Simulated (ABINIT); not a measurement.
# WS2 (Tungstenite): the gap under biaxial strain

Aim: the gap of WS2 (Tungstenite) under biaxial strain, by PBE and G0W0.

Method: PBE and many-body steps on it, plane waves, in ABINIT 10.8.3.

### Step 1. The structure

Symmetry: P6_3/mmc, No. 194, hexagonal system. The conventional cell has a = 3.153 Å, b = 3.153 Å, c = 12.323 Å, α = 90.00°, β = 90.00°, γ = 120.00°. Nearest to W lie 6 S at 2.41 Å. S has 3 W at 2.41 Å nearest. Farther neighbours and most contacts between anions are not listed.

Geometry: measured (diffraction), ions relaxed with PBE. The runs that relaxed it are not among those shown. Spin-orbit coupling is left out unless a step names it.

### Step 2. Ground state

This step: ABINIT 10.8.3; DFT, PBE, plane waves, norm-conserving pseudopotentials.

The ground-state density comes first.

run.abi

```
acell 3*1.0 Angstrom
rprim 
  3.153199999992 0.000000000002 0.000000000000
  -1.576599999998 2.730751303206 0.000000000000
  0.000000000000 0.000000000000 12.323000000000
ntypat 2
znucl 74 16
natom 6
typat 1 1 2 2 2 2
xred 
  0.333333333333 0.666666666667 0.250000000000
  0.666666666667 0.333333333333 0.750000000000
  0.333333333333 0.666666666667 0.622042621447
  0.666666666667 0.333333333333 0.122042621447
  0.333333333333 0.666666666667 0.877957378553
  0.666666666667 0.333333333333 0.377957378553
pp_dirpath "pseudos"
pseudos "W.upf, S.upf"
ecut 31
ngkpt 6 6 2
nshiftk 1
shiftk 0 0 0
kptopt 1
chksymbreak 0
nband 33
occopt 1
tolvrs 1e-10
nstep 60
prtwf 0
optforces 0
optstress 0
indata_prefix "in"
outdata_prefix "out"
tmpdata_prefix "tmp"
```

The run is started by

```
$ OMP_NUM_THREADS=1 mpirun -n 8 abinit run.abi > log
```

Numbers of over 12 decimals in the logs are rounded to 6 here.

The log of the run:

```text
.Version 10.8.3 of ABINIT. v10.8.2 released Aug 2026.

 Symmetries : space group P6_3/m m c (#194); Bravais hP (primitive hexag.)
================================================================================
 Values of the parameters that define the memory need of the present run
     intxc =       0    ionmov =       0      iscf =       7    lmnmax =       8
     lnmax =       8     mgfft =     120  mpssoang =       4    mqgrid =    5837
     natom =       6  nloc_mem =       1    nspden =       1   nspinor =       1
[...]
psp_core            :  4.31999703190776E+00
local_psp           : -1.72130289092539E+02
non_local_psp       :  3.11816416760251E+01
total_energy        : -1.96029644160369E+02
total_energy_eV     : -5.33423836291000E+03
band_energy         : -1.79455778869540E+01

== END DATASET(S) ==============================================================
================================================================================

 -outvars: echo values of variables after computation  --------
           etotal     -1.9602964416E+02
            nband          33
             nkpt          14
          spgroup         194
 [... the other variables as echoed above ...]

 Calculation completed.
```

It took 24 s on 8 MPI ranks of Arm Neoverse V2, shared host; peak memory 0.68 GiB; 3 min of CPU time.

Numbers from this step:

```yaml
total_energy: -5334.2384 eV
gap: 0.9758 eV
k_of_the_valence_top: 0, 0, 0
k_of_the_conduction_bottom: 0.1667, 0.1667, 0
least_direct_gap: 1.850 eV
```

The gap is indirect, with the least direct gap 0.87 eV higher.

### Step 3. Empty states on the mesh, 6×6×1 mesh, 168 bands

The sums over transitions need many empty states on a uniform mesh; this step solves for them.

Edit run.abi of step 2 so:

```diff
@@ -19,3 +19,3 @@
 ecut 31
-ngkpt 6 6 2
+ngkpt 6 6 1
 nshiftk 1
@@ -24,9 +24,10 @@
 chksymbreak 0
-nband 33
-occopt 1
-tolvrs 1e-10
+iscf -2
+irdden 1
+istwfk *1
+nband 168
+nbdbuf 14
+tolwfr 1e-09
 nstep 60
-prtwf 0
-optforces 0
-optstress 0
+prtvol 0
 indata_prefix "in"
```

The run is started by

```
$ OMP_NUM_THREADS=1 mpirun -n 7 abinit run.abi > log
```

The log of the run:

```text
.Version 10.8.3 of ABINIT. v10.8.2 released Aug 2026.

 Symmetries : space group P6_3/m m c (#194); Bravais hP (primitive hexag.)
[... echo of the input left out ...]
== DATASET  1 ==================================================================
-   mpi_nproc: 7, omp_nthreads: 1 (-1 if OMP is not activated)

--- !DatasetInfo
iteration_state: {dtset: 1, }
dimensions: {natom: 6, nkpt: 7, mband: 168, nsppol: 1, nspinor: 1, nspden: 1, mpw: 5929, }
cutoff_energies: {ecut:  31.0, pawecutdg:  -1.0, }
[...]
2.41294    2.41764    2.41764    2.42669    2.44265    2.44872    2.45762    2.45762
   2.46063    2.46063    2.48226    2.49769    2.50604    2.53381    2.53992    2.54257
 prteigrs : prtvol=0 or 1, do not print more k-points.

== END DATASET(S) ==============================================================
================================================================================

 -outvars: echo values of variables after computation  --------
            nband         168
             nkpt           7
          spgroup         194
 [... the other variables as echoed above ...]

 Calculation completed.
```

It took 56 s on 7 MPI ranks; peak memory 0.67 GiB.

Numbers from this step:

```yaml
gap: 0.9758 eV
k_of_the_valence_top: 0, 0, 0
k_of_the_conduction_bottom: 0.1667, 0.1667, 0
least_direct_gap: 1.850 eV
k_points_computed: 7
lowest_point_of_the_top_converged_band_above_the_valence_top: 53.6775 eV
```

On this mesh the gap is 0.976 eV.

### Step 4. Screening, 6×6×1 mesh, 154 bands, screening to 163.3 eV

The RPA dielectric matrix is built and inverted for each q.

This step: RPA screening on PBE, plane waves, norm-conserving pseudopotentials.

Edit run.abi of step 3 so:

```diff
@@ -24,10 +24,11 @@
 chksymbreak 0
-iscf -2
-irdden 1
 istwfk *1
-nband 168
-nbdbuf 14
-tolwfr 1e-09
-nstep 60
-prtvol 0
+occopt 1
+irdwfk 1
+optdriver 3
+nband 154
+ecuteps 6
+inclvkb 2
+awtr 1
+symchi 1
 indata_prefix "in"
```

The run is started by

```
$ OMP_NUM_THREADS=1 mpirun -n 8 abinit run.abi > log
```

The log of the run:

```text
.Version 10.8.3 of ABINIT. v10.8.2 released Aug 2026.

 Symmetries : space group P6_3/m m c (#194); Bravais hP (primitive hexag.)
[... echo of the input left out ...]
== DATASET  1 ==================================================================
-   mpi_nproc: 8, omp_nthreads: 1 (-1 if OMP is not activated)

--- !DatasetInfo
iteration_state: {dtset: 1, }
dimensions: {natom: 6, nkpt: 7, mband: 154, nsppol: 1, nspinor: 1, nspden: 1, mpw: 5929, }
cutoff_energies: {ecut:  31.0, pawecutdg:  -1.0, }
[...]
--------------------------------------------------------------------------------
[... chi0 elements left out ...]
 For q-point:  0.000010 0.000020 0.000030
  dielectric constant =  13.4861
  dielectric constant without local fields =  15.0807

  Average fulfillment of the sum rule on Im[epsilon] for q-point    1 :     81.00  [%]
[... wings left out ...]
  q-point number  2        q = ( 0.166667, 0.000000, 0.000000) [r.l.u.]
--------------------------------------------------------------------------------
[... chi0 elements left out ...]
  Average fulfillment of the sum rule on Im[epsilon] for q-point    2 :     83.96  [%]

 [... 5 further q-points ...]
```

It took 1.9 min on 8 MPI ranks; peak memory 2.7 GiB; 14 min of CPU time.

Numbers from this step:

```
ε∞ with local fields, on this mesh, along the program's q direction : 13.49
the same without local fields                                       : 15.08
plasma frequency                                                    : 25.99 eV
plane waves in the screening matrix                                 : 523
```

Local fields lower ε∞ by 11 %. On a Γ-centred mesh this coarse the value itself is usually too large, while a short band sum pulls it down.

### Step 5. G0W0, strain +0 %

The self-energy is evaluated for the states that the input lists, and the levels follow from it, in one-shot runs by the linearised quasiparticle equation.

This step: G0W0 on PBE, plane waves, norm-conserving pseudopotentials.

Edit run.abi of step 4 so:

```diff
@@ -27,8 +27,19 @@
 irdwfk 1
-optdriver 3
+optdriver 4
 nband 154
+gwcalctyp 0
+ecutsigx 31
+symsigma 1
+nkptgw 3
+kptgw 
+  0.0000000000 0.0000000000 0.0000000000
+  0.1666666667 0.1666666667 0.0000000000
+  0.3333333333 0.3333333333 0.0000000000
+bdgw 
+  25 28
+  25 28
+  25 28
 ecuteps 6
-inclvkb 2
-awtr 1
-symchi 1
+irdscr 1
+ppmodel 1
 indata_prefix "in"
```

The log of the run:

```text
.Version 10.8.3 of ABINIT. v10.8.2 released Aug 2026.

 Symmetries : space group P6_3/m m c (#194); Bravais hP (primitive hexag.)
[... echo of the input left out ...]
== DATASET  1 ==================================================================
-   mpi_nproc: 8, omp_nthreads: 1 (-1 if OMP is not activated)

--- !DatasetInfo
iteration_state: {dtset: 1, }
dimensions: {natom: 6, nkpt: 7, mband: 154, nsppol: 1, nspinor: 1, nspden: 1, mpw: 5929, }
cutoff_energies: {ecut:  31.0, pawecutdg:  -1.0, }
electrons: {nelect:   5.20000000E+01, charge:   0.00000000E+00, occopt:   1.00000000E+00, tsmear:   1.00000000E-02, }

 SIGMA: Calculation of the GW corrections

 Based on a program developped by R.W. Godby, V. Olevano, G. Onida, and L. Reining.
 Incorporated in ABINIT by V. Olevano, G.-M. Rignanese, and M. Torrent.
.Using double precision arithmetic ; gwpc =  8

[... cell and pseudopotentials left out ...]
--------------------------------------------------------------------------------

 ==== K-mesh for the wavefunctions ====
 Number of points in the irreducible wedge :     7
[... list of points left out ...]
 Together with 24 symmetry operations and time-reversal symmetry
 yields    36 points in the full Brillouin Zone.

 ==== Q-mesh for screening function ====
 Number of points in the irreducible wedge :     7
[... list of points left out ...]
 Together with 24 symmetry operations and time-reversal symmetry
 yields    36 points in the full Brillouin Zone.

 vcoul_init : cutoff-mode = AUXILIARY_FUNCTION
 q-points for optical limit:   1
     1)      0.000010    0.000020    0.000030
 setmesh: FFT mesh size selected  =    25x   25x  120
          total number of points  =        75000

 Number of electrons calculated from density =   52.0000; Expected =   52.0000
 average of density, n =  0.072620
 r_s =    1.4869
 omega_plasma =   25.9946 [eV]

 === KS Band Gaps ===
  >>>> For spin  1
   Minimum direct gap =   1.8494 [eV], located at k-point      :   0.3333  0.3333  0.0000
   Fundamental gap    =   0.9758 [eV], Top of valence bands at :   0.0000  0.0000  0.0000
                                       Bottom of conduction at :   0.1667  0.1667  0.0000
 SIGMA fundamental parameters:
 PLASMON POLE MODEL  1
 number of plane-waves for SigmaX                 5885
 number of plane-waves for SigmaC and W            523
 number of plane-waves for wavefunctions          5885
 number of bands                                   154
 number of independent spin polarizations            1
 number of spinorial components                      1
 number of k-points in IBZ                           7
 number of q-points in IBZ                           7
 number of symmetry operations                      24
 number of k-points in BZ                           36
 number of q-points in BZ                           36
 number of frequencies for dSigma/dE                 9
 frequency step for dSigma/dE [eV]                0.25
 number of omega for Sigma on real axis              0
 max omega for Sigma on real axis  [eV]           0.00
 zcut for avoiding poles [eV]                     0.10

 EPSILON^-1 parameters (SCR file):
 dimension of the eps^-1 matrix on file            523
 dimension of the eps^-1 matrix used               523
 number of plane-waves for wavefunctions          5885
 number of bands                                   154
 number of q-points in IBZ                           7
 number of frequencies                               2
 number of real frequencies                          1
 number of imag frequencies                          1

 matrix elements of self-energy operator (all in [eV])

 Perturbative Calculation

--- !SelfEnergy_ee
iteration_state: {dtset: 1, }
kpoint     : [   0.000,    0.000,    0.000, ]
spin       : 1
KS_gap     :    2.324
QP_gap     :    2.789
Delta_QP_KS:    0.464
data: !SigmaeeData |
     Band     E0 <VxcDFT>   SigX SigC(E0)      Z dSigC/dE  Sig(E)    E-E0       E
       25   8.268 -14.461 -15.583   1.299   0.789  -0.268 -14.322   0.139   8.408
       26   9.494 -15.586 -16.105   0.819   0.786  -0.272 -15.350   0.237   9.731
       27  11.819 -15.231 -10.558  -3.785   0.789  -0.267 -14.530   0.701  12.519
[...]
--- !SelfEnergy_ee
iteration_state: {dtset: 1, }
kpoint     : [   0.167,    0.167,    0.000, ]
spin       : 1
KS_gap     :    2.462
QP_gap     :    2.826
Delta_QP_KS:    0.365
data: !SigmaeeData |
     Band     E0 <VxcDFT>   SigX SigC(E0)      Z dSigC/dE  Sig(E)    E-E0       E
[...]
--- !SelfEnergy_ee
iteration_state: {dtset: 1, }
kpoint     : [   0.333,    0.333,    0.000, ]
spin       : 1
KS_gap     :    1.849
QP_gap     :    2.452
Delta_QP_KS:    0.603
data: !SigmaeeData |
     Band     E0 <VxcDFT>   SigX SigC(E0)      Z dSigC/dE  Sig(E)    E-E0       E
[...]
27  10.835 -16.370 -11.956  -3.331   0.791  -0.264 -15.513   0.857  11.692
       28  10.835 -16.370 -11.956  -3.331   0.791  -0.264 -15.513   0.857  11.692

== END DATASET(S) ==============================================================
================================================================================

 -outvars: echo values of variables after computation  --------
           etotal      0.0000000000E+00
            nband         154
             nkpt           7
          spgroup         194
 [... the other variables as echoed above ...]

 Calculation completed.
```

It took 40 s on 8 MPI ranks; peak memory 2.4 GiB; 5 min of CPU time.

This step gave:

| Item | Value |
| --- | --- |
| G0W0 gap on the points computed | 1.302 eV |
| starting gap on the mesh | 0.9758 eV |
| k of the valence top | 0, 0, 0 |
| k of the conduction bottom | 0.1667, 0.1667, 0 |
| Z at the valence top | 0.786 |
| Z at the conduction bottom | 0.795 |
| least direct G0W0 gap on the computed points | 2.453 eV |

The gap on the mesh goes from 0.98 eV to 1.30 eV, a correction of +0.33 eV.

### Step 6. G0W0, strain -1 %

The cell differs from the one that the last finished run ended in (a 3.153 → 3.122 Å, b 3.153 → 3.122 Å).

run.abi

```
acell 3*1.0 Angstrom
rprim 
  3.121667999993 0.000000000002 0.000000000000
  -1.560833999998 2.703443790174 0.000000000000
  0.000000000000 0.000000000000 12.323000000000
ntypat 2
znucl 74 16
natom 6
typat 1 1 2 2 2 2
xred 
  0.333333333333 0.666666666667 0.250000000000
  0.666666666667 0.333333333333 0.750000000000
  0.333333333333 0.666666666667 0.621158223493
  0.666666666667 0.333333333333 0.121158223493
  0.333333333333 0.666666666667 0.878841776507
  0.666666666667 0.333333333333 0.378841776507
pp_dirpath "pseudos"
pseudos "W.upf, S.upf"
ecut 31
ngkpt 6 6 1
nshiftk 1
shiftk 0 0 0
kptopt 1
chksymbreak 0
istwfk *1
occopt 1
irdwfk 1
optdriver 4
nband 152
gwcalctyp 0
ecutsigx 31
symsigma 1
nkptgw 3
kptgw 
  0.0000000000 0.0000000000 0.0000000000
  0.1666666667 0.1666666667 0.0000000000
  0.3333333333 0.3333333333 0.0000000000
bdgw 
  25 28
  25 28
  25 28
ecuteps 6
irdscr 1
ppmodel 1
indata_prefix "in"
outdata_prefix "out"
tmpdata_prefix "tmp"
```

The log of the run:

```text
.Version 10.8.3 of ABINIT. v10.8.2 released Aug 2026.

 Symmetries : space group P6_3/m m c (#194); Bravais hP (primitive hexag.)
[... echo of the input left out ...]
== DATASET  1 ==================================================================
-   mpi_nproc: 8, omp_nthreads: 1 (-1 if OMP is not activated)

--- !DatasetInfo
iteration_state: {dtset: 1, }
dimensions: {natom: 6, nkpt: 7, mband: 152, nsppol: 1, nspinor: 1, nspden: 1, mpw: 5861, }
cutoff_energies: {ecut:  31.0, pawecutdg:  -1.0, }
[...]
Band     E0 <VxcDFT>   SigX SigC(E0)      Z dSigC/dE  Sig(E)    E-E0       E
[...]
27  11.277 -16.448 -11.962  -3.383   0.792  -0.262 -15.574   0.874  12.151
       28  11.277 -16.448 -11.962  -3.383   0.792  -0.262 -15.574   0.874  12.151

== END DATASET(S) ==============================================================
================================================================================

 -outvars: echo values of variables after computation  --------
           etotal      0.0000000000E+00
            nband         152
             nkpt           7
          spgroup         194
 [... the other variables as echoed above ...]

 Calculation completed.
```

The job ended after 39 s (8 MPI ranks; peak memory 2.4 GiB).

Numbers from this step:

```yaml
g0w0_gap_on_the_points_computed: 1.313 eV
starting_gap_on_the_mesh: 0.9799 eV
k_of_the_valence_top: 0, 0, 0
k_of_the_conduction_bottom: 0.1667, 0.1667, 0
least_direct_g0w0_gap_on_the_computed_points: 2.616 eV
```

The gap on the mesh goes from 0.98 eV to 1.31 eV, a correction of +0.33 eV.

Ground state, empty states and screening of this cell were made anew, as for the first cell; those steps are not shown. Geometry: measured (diffraction), biaxial strain, ions relaxed with PBE.

### Step 7. G0W0, strain +1 %

The cell differs from the one that the last finished run ended in (a 3.122 → 3.185 Å, b 3.122 → 3.185 Å).

run.abi

```
acell 3*1.0 Angstrom
rprim 
  3.184731999992 0.000000000002 0.000000000000
  -1.592365999998 2.758058816238 0.000000000000
  0.000000000000 0.000000000000 12.323000000000
ntypat 2
znucl 74 16
natom 6
typat 1 1 2 2 2 2
xred 
  0.333333333333 0.666666666667 0.250000000000
  0.666666666667 0.333333333333 0.750000000000
  0.333333333333 0.666666666667 0.622920551331
  0.666666666667 0.333333333333 0.122920551331
  0.333333333333 0.666666666667 0.877079448669
  0.666666666667 0.333333333333 0.377079448669
pp_dirpath "pseudos"
pseudos "W.upf, S.upf"
ecut 31
ngkpt 6 6 1
nshiftk 1
shiftk 0 0 0
kptopt 1
chksymbreak 0
istwfk *1
occopt 1
irdwfk 1
optdriver 4
nband 157
gwcalctyp 0
ecutsigx 31
symsigma 1
nkptgw 3
kptgw 
  0.0000000000 0.0000000000 0.0000000000
  0.1666666667 0.1666666667 0.0000000000
  0.3333333333 0.3333333333 0.0000000000
bdgw 
  25 28
  25 28
  25 28
ecuteps 6
irdscr 1
ppmodel 1
indata_prefix "in"
outdata_prefix "out"
tmpdata_prefix "tmp"
```

The log of the run:

```text
.Version 10.8.3 of ABINIT. v10.8.2 released Aug 2026.

 Symmetries : space group P6_3/m m c (#194); Bravais hP (primitive hexag.)
[... echo of the input left out ...]
== DATASET  1 ==================================================================
-   mpi_nproc: 8, omp_nthreads: 1 (-1 if OMP is not activated)

--- !DatasetInfo
iteration_state: {dtset: 1, }
dimensions: {natom: 6, nkpt: 7, mband: 157, nsppol: 1, nspinor: 1, nspden: 1, mpw: 6053, }
cutoff_energies: {ecut:  31.0, pawecutdg:  -1.0, }
[...]
Band     E0 <VxcDFT>   SigX SigC(E0)      Z dSigC/dE  Sig(E)    E-E0       E
[...]
27  10.408 -16.297 -11.951  -3.288   0.788  -0.268 -15.462   0.835  11.243
       28  10.408 -16.297 -11.951  -3.288   0.788  -0.268 -15.462   0.835  11.243

== END DATASET(S) ==============================================================
================================================================================

 -outvars: echo values of variables after computation  --------
           etotal      0.0000000000E+00
            nband         157
             nkpt           7
          spgroup         194
 [... the other variables as echoed above ...]

 Calculation completed.
```

The job ended after 47 s (8 MPI ranks; peak memory 2.5 GiB; 5.6 min of CPU time).

This step gave:

* G0W0 gap on the points computed: 1.294 eV
* starting gap on the mesh: 0.9736 eV
* k of the valence top: 0, 0, 0
* k of the conduction bottom: 0.1667, 0.1667, 0
* least direct G0W0 gap on the computed points: 2.297 eV

The gap on the mesh goes from 0.97 eV to 1.29 eV, a correction of +0.32 eV.

Again on this cell's own states.

(Continued in part 2 of 2.)

[Paths, hosts, dates, memory and timing lines, banners, echoed tables and standing remarks are left out of the program output.]

[Logs are printed without paths, hosts, clocks, repeated set-up lines and the standing remarks that a program may print on its own settings, such as how far it seeks lower states.]

[Runs of the session that timed out or met a known fault of the program may be left out.]

[Hosts, paths, dates, database ids (printed as entryN), source tags and the programs' standing remarks are cut or masked in the printed files.]

[G0W0 gaps are taken among the corrected bands and points alone; a level outside them can change the order at an edge.]

[Where the unnamed code stands beside ABINIT at settings called matched, ABINIT's density can come from a denser mesh and the files from another edition; pairs whose starting gaps differed by over 0.03 eV were left out, so agreement reads better than it is.]
